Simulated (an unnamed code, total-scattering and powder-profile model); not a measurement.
## Reading a pair distribution function

The sample is crystalline Li2As2Ru. Simulated PDF in the usual small-box form: Gaussian pair peaks weighted by bi bj/⟨b⟩² (atomic numbers for X-rays), the baseline −4πρ₀r, resolution damping and a Fourier cut at Qmax. Settings: neutron weights, Uiso Ru 0.007, As 0.0063, Li 0.0109 Å², Qmax 40 Å⁻¹, Qdamp 0.01 Å⁻¹, Qbroad 0 Å⁻¹, δ₂ 0 Å², r up to 20.0 Å.

r in Å, G in Å⁻²: 0.90 -0.7, 1.00 -0.8, 1.10 -0.8, 1.20 -0.9, 1.30 -1.0, 1.40 -1.1, 1.50 -1.2, 1.60 -1.2, 1.70 -1.3, 1.80 -1.4, 1.90 -1.5, 2.00 -1.5, 2.10 -1.7, 2.20 -1.9, 2.30 -2.0, 2.40 0.5, 2.50 6.6, 2.60 8.5, 2.70 3.1, 2.80 -1.7, 2.90 -3.4, 3.00 -4.1, 3.10 -2.8, 3.20 0.0, 3.30 0.3, 3.40 -1.5, 3.50 -2.5, 3.60 -2.7, 3.70 -2.2, 3.80 0.7, 3.90 7.3, 4.00 10.7, 4.10 5.8, 4.20 0.9, 4.30 0.2, 4.40 -1.1, 4.50 -3.6, 4.60 -3.0, 4.70 -0.7, 4.80 -2.1, 4.90 -6.0, 5.00 -7.3, 5.10 -5.2, 5.20 -1.4, 5.30 1.6, 5.40 0.4, 5.50 -3.3, 5.60 -4.9, 5.70 -4.0, 5.80 -1.5, 5.90 0.4, 6.00 0.1, 6.10 1.6, 6.20 3.7, 6.30 1.0, 6.40 -1.3, 6.50 0.3, 6.60 1.8, 6.70 1.3, 6.80 1.6, 6.90 4.2, 7.00 8.3, 7.10 12.8, 7.20 9.7, 7.30 0.9, 7.40 -3.3, 7.50 -4.9, 7.60 -4.4, 7.70 -0.1, 7.80 2.5, 7.90 1.8, 8.00 0.1, 8.10 -3.2, 8.20 -5.1, 8.30 -2.2, 8.40 1.2, 8.50 -0.3, 8.60 -3.8, 8.70 -6.0, 8.80 -6.5, 8.90 -4.2, 9.00 1.9, 9.10 6.6, 9.20 6.1, 9.30 5.2, 9.40 3.5, 9.50 0.9, 9.60 -1.3, 9.70 -3.6, 9.80 -1.7, 9.90 3.4, 10.00 4.0, 10.10 1.4, 10.20 0.4, 10.30 0.3, 10.40 1.4, 10.50 4.0, 10.60 3.7, 10.70 -1.5, 10.80 -5.8, 10.90 -5.9, 11.00 -5.3, 11.10 -5.5, 11.20 -6.8, 11.30 -8.2, 11.40 -8.2, 11.50 -6.3, 11.60 -2.3, 11.70 -1.1, 11.80 -2.9

**Question.** Assign the peaks at low r and give the coordination.

| maximum (Å) | G (Å⁻²) | heaviest pairs near it |
| --- | --- | --- |
| 2.57 | 8.9 | Ru–As 2.563 Å, 6 per Ru on average; As–Li 2.482 Å, 3 per As on average (negative weight) |
| 3.26 | 0.6 | As–As 3.220 Å, 3 per As on average; As–Li 3.177 Å, 1 per As on average (negative weight) |
| 3.99 | 10.8 | As–As 3.989 Å, 6 per As on average; Ru–Ru 3.989 Å, 6 per Ru on average |

Weights bi bj/⟨b⟩² an atom pair: Ru–Ru 4.60, Ru–As 4.30, Ru–Li -1.24, As–As 4.03, As–Li -1.16, Li–Li 0.34.

Pairs of Li with the other elements have negative weight and lower G where they fall. Further pairs under 3.3 Å, not among the heaviest above: As–Li 2.762 Å, 1 per As; Li–Li 2.945 Å, 3 per Li; Ru–Li 3.084 Å, 6 per Ru.

Some elements scatter nearly alike (Ru and As), so their split among the neighbours comes from the model, not from G(r).

Below the shortest distance G follows −4πρ₀r with ρ₀ = 0.0611 Å⁻³, a slope of -0.768 Å⁻³. The cut at Qmax adds ripples of period 2π/Qmax = 0.16 Å.

The structure:

Space group P-3m1 (no. 164), a = 3.9886 Å, c = 5.9387 Å.

```
site  atom    x    y       z
  1a    Ru    0    0       0
  2d    As  1/3  2/3  0.1895
  2d    Li  1/3  2/3  0.6546
```

A made-up structure: cell and coordinates come from a PBE relaxation of a made-up starting structure.

Run time: 14 s on 4 threads of Arm Neoverse V2, shared host (unnamed code, cell relaxation, PBE, Li2As2Ru, 5 atoms, k-mesh 9×9×5, cutoff 420 eV).

[Logs are printed without paths, hosts, clocks, repeated set-up lines and the standing remarks that a program may print on its own settings, such as how far it seeks lower states.]

[A formula made up here can match a known compound.]
